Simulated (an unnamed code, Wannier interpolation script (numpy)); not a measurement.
# 2H ReF2 monolayer: spin Hall conductivity from Wannier functions, part 2 of 2

Aim: the intrinsic spin Hall conductivity of 2H ReF2 monolayer and its change with filling.

unnamed code; PBE, plane waves, spinors with spin–orbit coupling; Wannier interpolation.

So far. Step 4 (The state with spin–orbit coupling): The moments are lost. Step 5 (Topological invariants): With an odd number of electrons, Kramers partners tie the last filled band to the next, so the system conducts and no index is defined.

## 6. Wannier functions

Level of this step: PBE plane-wave DFT on spinors with spin-orbit coupling, norm-conserving fully relativistic potentials; Wannier functions (unnamed code).

The dense sums are done on a tight-binding model made from this coarse mesh. The frozen window covers the Fermi energy, where the model has to be best; the outer window reaches high to give the trial orbitals states to project on.

Trial orbitals: Re 6s, Re 5d, F 2s and F 2p (28 spinor functions). The windows are counted from the Fermi energy of the run before: outer to 14.2 eV above it, frozen to 1.3 eV.

input.yaml reads:

```yaml
crystal:
  lattice:
    - [2.6652572169, 0.0, 0.0]
    - [-1.3326286084, 2.3081804574, 0.0]
    - [0.0, 0.0, 15.69]
  atoms:
    - { symbol: Re, position: [0.0, 0.0, 0.5], spin: 2.0, spin_axis: [0.0, 0.0, 1.0] }
    - { symbol: F, position: [0.3333333333, 0.6666666667, 0.609038808] }
    - { symbol: F, position: [0.3333333333, 0.6666666667, 0.390961192] }
kpoints:
  mp_grid: { grid: [9, 9, 1] }
scf:
  occupations: { method: fermi_dirac, width: 0.05 }
  n_extra_bands: 9
  max_iter: 120
hamiltonian:
  xc: pbe
  pseudopotentials: { kind: nc_fr }
magnetization:
  noncollinear: true
  spin_orbit: true
basis:
  ecutwfc: 910.0
checkpoint:
  read: ck
  post_process_only: true
output:
  wannier:
    kmesh: [6, 6, 1]
    projections:
      - { species: Re, l: s, shell: 6 }
      - { species: Re, l: d, shell: 5 }
      - { species: F, l: s, shell: 2 }
      - { species: F, l: p, shell: 2 }
    seedname: w
    disentanglement: { window: [-24.52, 14.29], frozen_window: [-24.52, 1.39] }
```

Command:

```console
dft run input.yaml --threads 4 --pin off --max-ram 10240MiB --backend cpu --events-out ev --progress --plain --runs-dir out
```

Numbers of over 12 decimals in the logs are rounded to 6 here.

The program printed:

```text
[...]
Crystal: 3 atoms, lattice volume = 96.523 Å³
Basis set: ecut = 910 eV, 6065 PW (Γ)
Bands: 38, of which v1, the nominal top of the filled ones, is band 29 counted from 1 (28 counted from 0)
Symmetry: 6 space group operations + 6 with time reversal
[...]
k-points: 19 of 81 (time reversal used)
Projection manifold: j_resolved (fully-relativistic pseudo-atomic orbitals)
[...]
SCF 1: post-processed at a frozen density
[...]
WARN: eigensolver did not converge (k=0): 2 band(s) unlocked after 20 sweeps at ethr=1.98e-12 eV (storage-precision floor; scheduled 1.00e-12 eV) (lowest unlocked band 36, counted from 0; max residual 4.95e-2 eV among the unlocked bands, 4.95e-2 eV over every band; other slots of this pass that fall short are told together in one closing line; warning suppressed until the next SCF loop or pass starts)
WARN: eigensolver did not converge in 12 slots of this pass, the one above among them; of largest residual over every band (k=5): 2 band(s) unlocked (lowest unlocked band 36, counted from 0; max residual 5.41e-1 eV among the unlocked bands, 5.41e-1 eV over every band); of lowest unlocked band (k=0): band 36
the Wannier pass solved 12 of the 36 points of its mesh, and has the states at the others by symmetry: states obtained by the crystal's operations at points that were solved too leave a residual of 6.77e-13 eV (read by the count's bands and the next), within 1.11e-5 eV
[...]
post-processed at a frozen density (a non-self-consistent diagonalisation pass)
Frozen density: held to its close (this run's Kohn–Sham map moves it by 0.995 times the closing residual that it is held to, a close tighter than 2.5e-8 e/Å³ being held as that figure; up to 4 times is held)
Magnetization: |M| = 0.0003 μB,  M = (+0.0000, -0.0000, -0.0003) μB
Absolute magnetization: 0.0003 μB (∫|m|)
  site 0: m = (-0.0000, +0.0000, -0.0002) μB, |m| = 0.0002 μB  (R = 0.95 Å)
  site 1: m = (-0.0000, -0.0000, -0.0000) μB, |m| = 0.0000 μB  (R = 0.95 Å)
  site 2: m = (+0.0000, +0.0000, -0.0000) μB, |m| = 0.0000 μB  (R = 0.95 Å)
Free energy (F): -3705.087438 eV
[...]
Internal energy: -3705.053910 eV  (E = F + TS)
E sigma→0 (E₀):  -3705.070674 eV
Entropy (-TS):   -0.033528 eV (-11.176 meV/atom)
Fermi energy:    0.051844 eV
[...]
--- Band table (eV; the first three rows and the last of 19) ---
  k-point 0: bands = [... 25 lower, -4.0055, -1.7945, -1.7944, -1.1629, -1.1628, 0.9454, 0.9454, 1.5819, ... 5 higher]
  k-point 1: bands = [... 25 lower, -4.1350, -1.8892, -1.8891, -0.9781, -0.9780, 0.8782, 0.8783, 1.5650, ... 5 higher]
  k-point 2: bands = [... 25 lower, -4.0709, -1.8238, -1.8237, 0.0860, 0.0861, 0.3489, 0.3491, 1.4976, ... 5 higher]
  k-point 18: bands = [... 25 lower, -2.2115, -0.6739, -0.5753, -0.2051, -0.0659, 0.4725, 1.0936, 1.3006, ... 5 higher]
```

Wall time 40 s (4 threads of Arm Neoverse V2, shared host); peak memory 0.96 GiB; 2.6 min of CPU time.

The run warns that some states missed the solver's threshold; the test on the path below shows whether that reached the model.

The run wrote the overlaps, projections and energies for the next step.

## 7. Sums over the zone

Now the model is summed over the zone. Several meshes show the convergence; the finer ones use the symmetry of the state to skip equivalent points.

A script picks the subspace from the projections, lowers the spread by a short descent, and takes spin and orbital operators from the orthonormalised projections. Pairs of states closer than 0.02 eV are damped in the spin and orbital sums (the key broadening serves the optics alone). Meshes are rounded to multiples of the Wannier mesh, and the results are averaged over the point group, which imposes its zeros and equalities. The tops of the windows are set anew from the energies on the Wannier mesh. The cell holds 15.7 Å along the normal, vacuum included. Logs give S/cm of that cell; tables and results give the sheet's conductance, and components with a current or field along the normal have no meaning. The axis is that of the majority spin, which the programs print as a positive magnetization.

berry.in reads:

```
seed = w
model = projections
fermi_energy = 0.05184
temperature = 100
threads = 4
electrons = 21
meshes = 72 72 1  150 150 1  228 228 1
reduce_mesh = true
outer_window = -24.52 14.19
frozen_window = -24.52 1.71
subspace_iterations = 15
spread_steps = 150
start = atomic
broadening = 0.2
plane = -0.5 -0.5 -0.0  1 0 0  0 1 0
plane_points = 61
node_window = 0.2
node_mesh = 14
bands_file = bands.tsv
path = 0 0 0  0.5 -0 0  0.33333333 0.33333333 0  0 0 0
check_window = 1.5
```

Command:

```console
python berry.py berry.in
```

The program printed:

```text
Wannier interpolation of Berry-phase quantities

 bands 50, functions 28, k-points 36 (6 6 1), neighbours 8
 states in the outer window: 31 to 40; frozen: 22 to 26
 subspace: Omega_I = 19.9644 A^2 after 15 iterations; least singular value of the projections 2.26e-01; spread descent 150 steps; share on the trial orbitals 0.9914
 total spread 24.7002 A^2
   n      centre (A)                     spread (A^2)
   1    0.0000   -0.0019    7.8450     1.3310
   2    0.0000   -0.0019    7.8450     1.3309
   3    0.0000    0.0585    7.8450     2.2028
   4    0.0000    0.0584    7.8450     2.2028
   5    0.0000    0.0278    7.8450     1.0414
   6    0.0000    0.0278    7.8450     1.0414
[...]
sums are averaged over 24 operations of the point group (12 with time reversal)
 Fermi level of the model for 21 electrons at 100 K: 0.0356 eV (-16 meV from the typed one)

 bands on the path within 1.5 eV of the Fermi level: miss against the run's own, r.m.s. 62.1 meV, largest 322 meV (487 levels)
 model ready after 5 s

 anomalous Hall conductivity at the Fermi level (S/cm)
   mesh            T = 0: yz          zx          xy    |  T: yz          zx          xy       seconds   points summed
   72   72    1          0.0         0.0         0.0  |         0.0         0.0         0.0       1.8      5184
  150  150    1          0.0         0.0         0.0  |         0.0         0.0         0.0       0.9      2340
  228  228    1          0.0         0.0         0.0  |         0.0         0.0         0.0       1.8      5040
 mesh 72 72 1: spin Hall z:xy x:yz y:zx     189.3       2.6       8.0; orbital     501.6    -495.0    -349.1; Nernst   0.000   0.000   0.000
 mesh 150 150 1: spin Hall z:xy x:yz y:zx     184.9      -0.8       8.1; orbital     497.2    -502.2    -347.7; Nernst   0.000   0.000   0.000
 mesh 228 228 1: spin Hall z:xy x:yz y:zx     183.1      -3.0       8.0; orbital     495.1    -508.3    -346.4; Nernst   0.000   0.000   0.000
 largest part removed by the averaging on the shifted mesh 72 72 1 (noise of model and mesh): ahc 1, shc 8, ohc 4

 at the Fermi level, T = 100 K: states below 20.999, density of states 3.024 /eV a cell
[...]
plasma energies xx yy zz (eV):    4.823    4.823    0.000
[...]
spin Hall conductivity ((hbar/e) S/cm); rows current, columns field
   x         0.0        0.0        0.0
             0.0        0.0       -3.0
             0.0       -8.0        0.0
   y         0.0        0.0        3.0
             0.0        0.0        0.0
             8.0        0.0        0.0
   z         0.0      183.1        0.0
          -183.1        0.0        0.0
             0.0        0.0        0.0
 orbital (atom-centred) Hall conductivity ((hbar/e) S/cm); rows current, columns field
   x         0.0        0.0        0.0
             0.0        0.0     -508.3
             0.0      346.4        0.0
   y         0.0        0.0      508.3
             0.0        0.0        0.0
          -346.4        0.0        0.0
   z         0.0      495.1        0.0
          -495.1        0.0        0.0
             0.0        0.0        0.0
[...]
curvature map on 61 x 61 points: largest |Omega| x y z (A^2)        0.0        0.0       31.6

 touching points of neighbouring bands within 0.2 eV: 17 found (1 s; the search isn't exhaustive)
    k (fractional)              lower band  E-EF (eV)  Chern number
  -0.0191  -0.2550   0.0000       21       0.051 line or unresolved
  -0.1870   0.2953   0.0000       21       0.129 line or unresolved
   0.0170   0.2711   0.0000       21       0.008 line or unresolved
   0.2965  -0.1347   0.0000       21       0.147 line or unresolved
   0.3117  -0.2883   0.0000       21      -0.038 line or unresolved
  -0.2769   0.0325   0.0000       21       0.063 line or unresolved
   0.2635   0.0416   0.0000       21      -0.005 line or unresolved
   0.3099  -0.0206   0.0000       21      -0.037 line or unresolved
   0.1389   0.1556   0.0000       21       0.152 line or unresolved
  -0.1294   0.4422   0.0000       21      -0.118 line or unresolved
   0.3716   0.2862   0.0000       21      -0.041 line or unresolved
  -0.2703  -0.3190   0.0000       21      -0.120 line or unresolved
   0.4543  -0.1373   0.0000       21      -0.124 line or unresolved
  -0.3303  -0.2841   0.0000       21      -0.078 line or unresolved
   0.2827   0.3865   0.0000       21      -0.083 line or unresolved
  -0.1785   0.4977   0.0000       21      -0.126 line or unresolved
  -0.4801  -0.1998   0.0000       21      -0.130 line or unresolved

 done after 12 s
```

Wall time 12 s (4 threads); peak memory 0.15 GiB.

The model misses the run's bands near the Fermi energy by more than 50 meV r.m.s. or 400 meV, so its sums are not taken as properties.

Read from the output:

| Item | Value |
| --- | --- |
| least singular value of the projections | 0.2261 |
| miss along the path near the Fermi energy, r.m.s. | 0.06209 eV |
| miss along the path near the Fermi energy, largest | 0.3224 eV |

## 8. What came out

| Item | Value |
| --- | --- |
| Hall conductivities | none obtained |

No Hall value is taken from this chain: the model missed its limits, as told above.

[Logs and program files are shortened in this print: banners, set-up blocks, solver, clock and traceback lines can be left out without a mark of their own.]

[Logs are printed without paths, hosts, clocks, repeated set-up lines and the standing remarks that a program may print on its own settings, such as how far it seeks lower states.]

[Hosts, paths, dates, database ids (printed as entryN), source tags and the programs' standing remarks are cut or masked in the printed files.]

[Where a cell is said to come from a database of computed structures, the database is the Materials Project.]

[Lattice constants of own cells that a recipe calls measured were typed without a cited source.]
